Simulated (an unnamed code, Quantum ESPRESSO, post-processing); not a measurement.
# 2H-WOS, 1 layer in a field-effect set-up, part 6 of 8

How rigid are the bands of 2H-WOS, 1 layer under field-effect doping?

Quantum ESPRESSO 7.5; plane-wave DFT, PBE, GBRV ultrasoft pseudopotentials; geometry by the unnamed code with PAW datasets.

So far. Step 14 (Band structure: charge 0.0323 e against a gate): Along this path the valence top lies at Γ and the conduction bottom at K.

## 16. Ground state: charge -0.0807 e against a gate

Input file g3.in:

```
&control
  prefix = 'g3'
  outdir = './out'
  pseudo_dir = './pseudo'
  calculation = 'scf'
  tprnfor = .true.
  tefield = .true.
  dipfield = .true.
  gate = .true.
/
&system
  ibrav = 0
  nat = 3
  ntyp = 3
  ecutwfc = 40
  ecutrho = 200
  occupations = 'smearing'
  smearing = 'fd'
  degauss = 0.004
  edir = 3
  emaxpos = 0.219794
  eopreg = 0.01
  eamp = 0.0
  zgate = 0.231794
  block = .true.
  block_1 = 0.151865
  block_2 = 0.311723
  block_height = 2.0
  tot_charge = -0.0807
  nbnd = 19
/
&electrons
  conv_thr = 1e-07
  mixing_beta = 0.4
  electron_maxstep = 120
  mixing_mode = 'local-TF'
  startingpot = 'file'
/
ATOMIC_SPECIES
  S   32.0600  s_pbe_v1.4.uspp.F.UPF
  W   183.8400  w_pbe_v1.2.uspp.F.UPF
  O   15.9990  o_pbe_v1.2.uspp.F.UPF
CELL_PARAMETERS angstrom
  3.00619762851714 -0.00000000000000 -0.00000000000000
  -1.50309881425857 2.60344351509238 -0.00000000000000
  -0.00000000000000 -0.00000000000000 25.02220385800000
ATOMIC_POSITIONS crystal
  S   0.333333333333 0.666666666667 0.444933858339
  W   -0.000000000000 -0.000000000000 0.510260099771
  O   0.333333333333 0.666666666667 0.556837826090
K_POINTS automatic
  12 12 1 0 0 0
```

Launch:

```
> cp -r out/g2.save out/g3.save
> OMP_NUM_THREADS=1 mpirun -n 4 pw.x -nk 4 -in g3.in > g3.out
```

The log of the run:

```text
[banner, memory and clock lines left out]
Program PWSCF v.7.5 starts
[...]
Message from routine setup:
[...]
number of electrons       =        26.08
     number of Kohn-Sham states=           19
     kinetic-energy cutoff     =      40.0000  Ry
     charge density cutoff     =     200.0000  Ry
[...]
number of k points=    19  Fermi-Dirac smearing, width (Ry)=  0.0040
[...]
Dense  grid:    63015 G-vectors     FFT dimensions: (  25,  25, 216)
[...]
The initial density is read from file :
[...]
negative rho (up, down):  6.868E-02 0.000E+00
[...]
Starting wfcs are   21 randomized atomic wfcs
[...]
negative rho (up, down):  8.498E-02 0.000E+00
[...]
estimated scf accuracy    <       2.72195230 Ry
[...]
negative rho (up, down):  8.697E-02 0.000E+00
[...]
estimated scf accuracy    <       0.41115407 Ry
[...]
negative rho (up, down):  8.675E-02 0.000E+00
[...]
estimated scf accuracy    <       0.07477307 Ry
[...]
negative rho (up, down):  8.460E-02 0.000E+00
[...]
estimated scf accuracy    <       0.01546606 Ry
[...]
negative rho (up, down):  8.351E-02 0.000E+00
[...]
estimated scf accuracy    <       0.00209059 Ry
[...]
negative rho (up, down):  8.069E-02 0.000E+00
[...]
estimated scf accuracy    <       0.00167821 Ry
[...]
negative rho (up, down):  7.208E-02 0.000E+00
[...]
estimated scf accuracy    <       0.00145314 Ry
[...]
negative rho (up, down):  7.105E-02 0.000E+00
[...]
estimated scf accuracy    <       0.00068109 Ry
[...]
negative rho (up, down):  7.109E-02 0.000E+00
[...]
estimated scf accuracy    <       0.00055461 Ry
[...]
negative rho (up, down):  7.023E-02 0.000E+00
[...]
estimated scf accuracy    <       0.00013825 Ry
[...]
negative rho (up, down):  7.050E-02 0.000E+00
[...]
estimated scf accuracy    <       0.00005427 Ry
[...]
negative rho (up, down):  6.956E-02 0.000E+00
[...]
estimated scf accuracy    <       0.00002204 Ry
[...]
negative rho (up, down):  6.892E-02 0.000E+00
[...]
estimated scf accuracy    <       0.00002543 Ry
[...]
negative rho (up, down):  6.855E-02 0.000E+00
[...]
estimated scf accuracy    <       0.00000220 Ry
[...]
negative rho (up, down):  6.839E-02 0.000E+00
[...]
estimated scf accuracy    <       0.00000152 Ry
[...]
negative rho (up, down):  6.836E-02 0.000E+00
[...]
Total length         46.8123 bohr
[...]
estimated scf accuracy    <       0.00000015 Ry
[...]
negative rho (up, down):  6.839E-02 0.000E+00
[...]
Computed dipole along edir(3) :
[...]
Dipole               -0.7763 Ry au,         -1.9731 Debye
        Dipole field         -0.0074 Ry au,
        Potential amp.        0.6911 Ry
        Total length         46.8123 bohr
[...]
the Fermi energy is     0.3290 ev
!    total energy              =    -223.08670269 Ry
     estimated scf accuracy    <       0.00000006 Ry
     smearing contrib. (-TS)   =      -0.00086505 Ry
     internal energy E=F+TS    =    -223.08583764 Ry
[...]
one-electron contribution =   -1773.36635702 Ry
     hartree contribution      =     887.88137194 Ry
     xc contribution           =     -57.03737340 Ry
     ewald contribution        =     728.21880166 Ry
     electric field correction =       0.00572983 Ry
     gate field correction     =      -8.78801064 Ry
     convergence has been achieved in  17 iterations
     negative rho (up, down):  6.839E-02 0.000E+00
[...]
Total force =     0.007262     Total SCF correction =     0.000894
[...]
```

This step gave:

* Fermi energy: 0.329 eV

## 17. Valence density

Input file g3.rho.in:

```
&inputpp
  prefix = 'g3'
  outdir = './out'
  filplot = 'g3.rho.dat'
  plot_num = 0
/
```

Launch:

```
> OMP_NUM_THREADS=1 mpirun -n 4 pp.x -in g3.rho.in > g3.rho.out
```

Read from the output:

```
electrons by integration : 26.08 e
```

## 18. Electrostatic potential

Input file g3.pot.in:

```
&inputpp
  prefix = 'g3'
  outdir = './out'
  filplot = 'g3.pot.dat'
  plot_num = 11
/
```

Launch:

```
> OMP_NUM_THREADS=1 mpirun -n 4 pp.x -in g3.pot.in > g3.pot.out
```

Each curve counts from the Fermi level of its own run.

The runs together. Potential energy against z:

| z (Å) | 4.1×10¹³ electrons per cm² (eV) | 4.1×10¹³ holes per cm² (eV) | 1.03×10¹⁴ electrons per cm² (eV) |
| --- | --- | --- | --- |
| 0.0 | 4.85 | 6.43 | 4.85 |
| 0.5 | 4.85 | 6.43 | 4.85 |
| 1.0 | 4.85 | 6.43 | 4.85 |
| 1.5 | 4.85 | 6.43 | 4.85 |
| 2.0 | 4.85 | 6.43 | 4.85 |
| 2.5 | 4.85 | 6.43 | 4.85 |
| 3.0 | 4.85 | 6.43 | 4.85 |
| 3.5 | 4.85 | 6.43 | 4.85 |
| 4.0 | 26.3 | 27.9 | 26.4 |
| 4.5 | 32.1 | 33.6 | 32.1 |
| 5.0 | 32.1 | 33.6 | 32.1 |
| 5.5 | 31.5 | 33.8 | 31.0 |
| 6.0 | 27.3 | 35.1 | 22.9 |
| 6.5 | 27.7 | 34.8 | 23.9 |
| 7.0 | 28.1 | 34.4 | 24.8 |
| 7.5 | 28.4 | 34.0 | 25.7 |
| 8.0 | 1.60 | 6.44 | -0.547 |
| 8.5 | 1.97 | 6.06 | 0.364 |
| 9.0 | 2.28 | 5.65 | 1.20 |
| 9.5 | 2.36 | 5.07 | 1.74 |
| 10.0 | 1.35 | 3.53 | 1.06 |
| 10.5 | -4.56 | -2.67 | -4.67 |
| 11.0 | -16.9 | -15.1 | -16.9 |
| 11.5 | -13.5 | -11.8 | -13.5 |
| 12.0 | -9.41 | -7.71 | -9.45 |
| 12.5 | -15.2 | -13.6 | -15.2 |
| 13.0 | -15.5 | -13.9 | -15.5 |
| 13.5 | -11.4 | -9.74 | -11.3 |
| 14.0 | -9.60 | -7.99 | -9.60 |
| 14.5 | 1.38 | 2.98 | 1.39 |
| 15.0 | 4.33 | 5.92 | 4.34 |
| 15.5 | 4.76 | 6.35 | 4.77 |
| 16.0 | 4.83 | 6.42 | 4.83 |
| 16.5 | 4.84 | 6.43 | 4.85 |
| 17.0 | 4.84 | 6.43 | 4.85 |
| 17.5 | 4.84 | 6.43 | 4.85 |
| 18.0 | 4.85 | 6.43 | 4.85 |
| 18.5 | 4.85 | 6.43 | 4.85 |
| 19.0 | 4.85 | 6.43 | 4.85 |
| 19.5 | 4.85 | 6.43 | 4.85 |
| 20.0 | 4.85 | 6.43 | 4.85 |
| 20.5 | 4.85 | 6.43 | 4.85 |
| 21.0 | 4.85 | 6.43 | 4.85 |
| 21.5 | 4.85 | 6.43 | 4.85 |
| 22.0 | 4.85 | 6.43 | 4.85 |
| 22.5 | 4.85 | 6.43 | 4.85 |
| 23.0 | 4.85 | 6.43 | 4.85 |
| 23.5 | 4.85 | 6.43 | 4.85 |
| 24.0 | 4.85 | 6.43 | 4.85 |
| 24.5 | 4.85 | 6.43 | 4.85 |

## 19. Bands along a path: charge -0.0807 e against a gate

Input file g3.bands.in:

```
&control
  prefix = 'g3.bands'
  outdir = './out'
  pseudo_dir = './pseudo'
  calculation = 'bands'
  tefield = .true.
  dipfield = .true.
  gate = .true.
/
&system
  ibrav = 0
  nat = 3
  ntyp = 3
  ecutwfc = 40
  ecutrho = 200
  occupations = 'smearing'
  smearing = 'fd'
  degauss = 0.004
  edir = 3
  emaxpos = 0.219794
  eopreg = 0.01
  eamp = 0.0
  zgate = 0.231794
  block = .true.
  block_1 = 0.151865
  block_2 = 0.311723
  block_height = 2.0
  tot_charge = -0.0807
  nbnd = 19
/
&electrons
  conv_thr = 1e-07
  mixing_beta = 0.4
  electron_maxstep = 120
  mixing_mode = 'local-TF'
/
ATOMIC_SPECIES
  S   32.0600  s_pbe_v1.4.uspp.F.UPF
  W   183.8400  w_pbe_v1.2.uspp.F.UPF
  O   15.9990  o_pbe_v1.2.uspp.F.UPF
CELL_PARAMETERS angstrom
  3.00619762851714 -0.00000000000000 -0.00000000000000
  -1.50309881425857 2.60344351509238 -0.00000000000000
  -0.00000000000000 -0.00000000000000 25.02220385800000
ATOMIC_POSITIONS crystal
  S   0.333333333333 0.666666666667 0.444933858339
  W   -0.000000000000 -0.000000000000 0.510260099771
  O   0.333333333333 0.666666666667 0.556837826090
K_POINTS crystal_b
4
  0.0000000000 0.0000000000 0.0000000000 14
  0.5000000000 0.0000000000 0.0000000000 14
  0.3333333333 0.3333333333 0.0000000000 14
  0.0000000000 0.0000000000 0.0000000000 1
```

Launch:

```
> cp -r out/g3.save out/g3.bands.save
> cp out/g3.xml out/g3.bands.xml
> OMP_NUM_THREADS=1 mpirun -n 4 pw.x -nk 4 -in g3.bands.in > g3.bands.out
```

The log of the run:

```text
[banner, memory and clock lines left out]
Program PWSCF v.7.5 starts
[citation notice left out]

[...]
Message from routine setup:
[...]
bravais-lattice index     =            0
     lattice parameter (alat)  =       5.6809  a.u.
     unit-cell volume          =    1321.5629 (a.u.)^3
     number of atoms/cell      =            3
     number of atomic types    =            3
     number of electrons       =        26.08
     number of Kohn-Sham states=           19
     kinetic-energy cutoff     =      40.0000  Ry
     charge density cutoff     =     200.0000  Ry
     Exchange-correlation= SLA  PW   PBE  PBE
                           (   1   4   3   4   0   0   0)

[...]
PseudoPot. # 1 for S  read from file:
     ./pseudo/s_pbe_v1.4.uspp.F.UPF
     Pseudo is Ultrasoft + core correction, Zval =  6.0
     Generated by new atomic code, or converted to UPF format
     Using radial grid of  907 points,  6 beta functions with:
                l(1) =   0
                l(2) =   0
                l(3) =   1
                l(4) =   1
                l(5) =   2
                l(6) =   2
     Q(r) pseudized with  8 coefficients,  rinner =    1.300   1.300   1.300
                                                       1.300   1.300

     PseudoPot. # 2 for W  read from file:
     ./pseudo/w_pbe_v1.2.uspp.F.UPF
     Pseudo is Ultrasoft + core correction, Zval = 14.0
     Generated by new atomic code, or converted to UPF format
     Using radial grid of  923 points,  8 beta functions with:
                l(1) =   0
                l(2) =   0
                l(3) =   0
                l(4) =   1
                l(5) =   1
                l(6) =   2
                l(7) =   2
                l(8) =   3
     Q(r) pseudized with  6 coefficients,  rinner =    1.350   1.350   1.350
                                                       1.350   1.350   1.350
                                                       1.350

     PseudoPot. # 3 for O  read from file:
     ./pseudo/o_pbe_v1.2.uspp.F.UPF
     Pseudo is Ultrasoft + core correction, Zval =  6.0
     Generated by new atomic code, or converted to UPF format
     Using radial grid of  737 points,  5 beta functions with:
                l(1) =   0
                l(2) =   0
                l(3) =   1
                l(4) =   1
                l(5) =   2
     Q(r) pseudized with  8 coefficients,  rinner =    0.900   0.900   0.900
                                                       0.900   0.900

     atomic species   valence    mass     pseudopotential
     S                 6.00    32.06000     S ( 1.00)
     W                14.00   183.84000     W ( 1.00)
     O                 6.00    15.99900     O ( 1.00)

      6 Sym. Ops. (no inversion) found

                                    s                        frac. trans.

      isym =  1     identity

 cryst.   s( 1) = (     1          0          0      )
                  (     0          1          0      )
                  (     0          0          1      )

 cart.    s( 1) = (  1.0000000 -0.0000000  0.0000000 )
                  (  0.0000000  1.0000000  0.0000000 )
                  (  0.0000000  0.0000000  1.0000000 )

      isym =  2     120 deg rotation - cryst. axis [0,0,1]

 cryst.   s( 2) = (     0          1          0      )
                  (    -1         -1          0      )
                  (     0          0          1      )

 cart.    s( 2) = ( -0.5000000 -0.8660254  0.0000000 )
                  (  0.8660254 -0.5000000  0.0000000 )
                  (  0.0000000  0.0000000  1.0000000 )

      isym =  3     120 deg rotation - cryst. axis [0,0,-1]

 cryst.   s( 3) = (    -1         -1          0      )
                  (     1          0          0      )
                  (     0          0          1      )

 cart.    s( 3) = ( -0.5000000  0.8660254  0.0000000 )
                  ( -0.8660254 -0.5000000  0.0000000 )
                  (  0.0000000  0.0000000  1.0000000 )

      isym =  4     inv. 180 deg rotation - cart. axis [1,0,0]

 cryst.   s( 4) = (    -1          0          0      )
                  (     1          1          0      )
                  (     0          0          1      )

 cart.    s( 4) = ( -1.0000000 -0.0000000  0.0000000 )
                  (  0.0000000  1.0000000  0.0000000 )
                  (  0.0000000  0.0000000  1.0000000 )

      isym =  5     inv. 180 deg rotation - cryst. axis [0,1,0]

 cryst.   s( 5) = (     1          1          0      )
                  (     0         -1          0      )
                  (     0          0          1      )

 cart.    s( 5) = (  0.5000000  0.8660254  0.0000000 )
                  (  0.8660254 -0.5000000  0.0000000 )
                  (  0.0000000  0.0000000  1.0000000 )

      isym =  6     inv. 180 deg rotation - cryst. axis [1,1,0]

 cryst.   s( 6) = (     0         -1          0      )
                  (    -1          0          0      )
                  (     0          0          1      )

 cart.    s( 6) = (  0.5000000 -0.8660254  0.0000000 )
                  ( -0.8660254 -0.5000000  0.0000000 )
                  (  0.0000000  0.0000000  1.0000000 )

[...]
number of k points=    43  Fermi-Dirac smearing, width (Ry)=  0.0040
[...]
Dense  grid:    63015 G-vectors     FFT dimensions: (  25,  25, 216)

     Smooth grid:    45359 G-vectors     FFT dimensions: (  24,  24, 192)

     Adding charged plate to compensate the charge of the system - add_gatefield
     see PRB 89, 245406 (2014), works only for 2D systems perpendicular to z
                                i.e. 3rd lattice vector is (0,0,c)

        prefactor of the potential in [Ha a.u.]:    -0.018142
               position of the gate within cell:     0.23179
         ion-gate + gate-gate contribution to the total energy:    -8.788011
                         gate-gate contribution:     0.011538

        Adding potential to prevent charge spilling into region of the gate
        Potential is linearly increased and decreased within the first/last eopreg of block_size
        block_size =  0.15986 in units of unit cell length
        block_height =  2.00000 in Ry

     The potential is recalculated from file :
     ./out/g3.bands.save/charge-density

     negative rho (up, down):  6.839E-02 0.000E+00

     Adding external electric field

     Computed dipole along edir(3) :
        Elec. dipole         -2.5690 Ry au,         -6.5298 Debye
        Ion. dipole          -2.5764 Ry au,         -6.5486 Debye
        Dipole               -0.7763 Ry au,         -1.9731 Debye
        Dipole field         -0.0074 Ry au,

        Potential amp.        0.6911 Ry
        Total length         46.8123 bohr

     Starting wfcs are   21 randomized atomic wfcs

     Band Structure Calculation
     Davidson diagonalization with overlap

     Computing kpt #:     1  of    11 on this pool

     Computing kpt #:     2  of    11 on this pool

     Computing kpt #:     3  of    11 on this pool

     Computing kpt #:     4  of    11 on this pool

     Computing kpt #:     5  of    11 on this pool

     Computing kpt #:     6  of    11 on this pool

     Computing kpt #:     7  of    11 on this pool

     Computing kpt #:     8  of    11 on this pool

     Computing kpt #:     9  of    11 on this pool

     Computing kpt #:    10  of    11 on this pool

     Computing kpt #:    11  of    11 on this pool

     ethr =  3.83E-10,  avg # of iterations = 51.7

     End of band structure calculation

          k = 0.0000 0.0000 0.0000 (  5651 PWs)   bands (ev):

   -76.1850 -40.4820 -40.1332 -40.1332 -20.7161 -16.4754  -8.7429  -6.4364
    -6.4364  -4.9735  -3.5282  -3.5282  -1.3246   1.0682   1.0682   1.5216
     1.5216   2.1476   3.0861

          k = 0.0357 0.0206 0.0000 (  5635 PWs)   bands (ev):

   -76.1845 -40.4804 -40.1411 -40.1348 -20.7063 -16.4612  -8.7172  -6.4771
    -6.4235  -4.9624  -3.5834  -3.5507  -1.3425   1.0300   1.0690   1.4691
     1.5500   2.2253   3.1566

[...]
```

This step gave:

| Item | Value |
| --- | --- |
| valence top, on the run's zero | -1.325 eV |
| conduction bottom, on the run's zero | 0.2849 eV |
| gap by band count | 1.610 eV |

Band numbers count within the set of bands kept for display. The electronic bands at the labelled points (eV, zero at the Fermi level; # counts the bands kept):

| point | #3 | #4 | #5 | #6 | #7 | #8 | #9 | #10 |
| --- | --- | --- | --- | --- | --- | --- | --- | --- |
| Γ | -5.30 | -3.86 | -3.86 | -1.65 | 0.74 | 0.74 | 1.19 | 1.19 |
| halfway | -6.24 | -4.67 | -4.27 | -2.79 | 0.18 | 0.69 | 1.33 | 2.31 |
| M | -6.71 | -4.78 | -4.00 | -2.94 | 0.80 | 1.38 | 1.88 | 2.96 |
| halfway | -6.26 | -5.32 | -4.79 | -2.68 | 0.47 | 1.37 | 2.32 | 2.45 |
| K | -6.71 | -5.85 | -4.91 | -2.56 | -0.04 | 1.39 | 2.36 | 3.06 |
| halfway | -6.07 | -5.05 | -4.38 | -2.85 | 0.05 | 0.98 | 1.32 | 2.51 |
| Γ | -5.30 | -3.86 | -3.86 | -1.65 | 0.74 | 0.74 | 1.19 | 1.19 |

An edge by band count lies at the Fermi level or within reach of the smearing, so that band is partly filled.

Along this path the valence top lies at Γ and the conduction bottom at K.

## 20. Induced charge

The planar mean oscillates, so the rows of the table below give means over windows of 1 Å about each position, cut where the curve ends. Its maxima inside the range that stand out by 2 % of the span (Å: e/Å³): 10.1: 0.00670, 11.1: 0.00209, 12.7: 0.00235, 13.9: 2.1e-4. Its minima: 10.9: 0.00192, 12.0: -0.00158, 13.2: -6.0e-4.

The planar mean by z; means over each step:

z (Å), planar mean (e/Å³) and a bar from the least value:
```
        5    0.00000 ###
        6    0.00000 ###
        7   -0.00001 ###
        8    0.00026 #####
        9    0.00212 #############
       10    0.00573 ##############################
       11    0.00222 ##############
       12   -0.00072 
       13    0.00068 ######
       14    0.00007 ####
       15   -0.00004 ###
       16    0.00000 ###
```

Table of running integral, electrons below z by z:

z (Å), running integral, electrons below z (e/Å²) and a bar from the least value:
```
        6     0.0000 
        7     0.0000 
        8     0.0000 
        9     0.0010 ###
       10     0.0055 ################
       11     0.0095 ###########################
       12     0.0100 #############################
       13     0.0104 ##############################
       14     0.0104 ##############################
       15     0.0103 ##############################
       16     0.0103 ##############################
       17     0.0103 ##############################
       18     0.0103 ##############################
       19     0.0103 ##############################
       20     0.0103 ##############################
       21     0.0103 ##############################
       22     0.0103 ##############################
       23     0.0103 ##############################
       24     0.0103 ##############################
```

[end of part 6 of 8]

[Logs are printed without paths, hosts, clocks, repeated set-up lines and the standing remarks that a program may print on its own settings, such as how far it seeks lower states.]

[Hosts, paths, dates, database ids (printed as entryN), source tags and the programs' standing remarks are cut or masked in the printed files.]

[Maps of the electrostatic potential energy from the unnamed code leave out the sawtooth potential of an applied field or a dipole correction, so their vacuum need not be flat; planar profiles and work functions include it.]
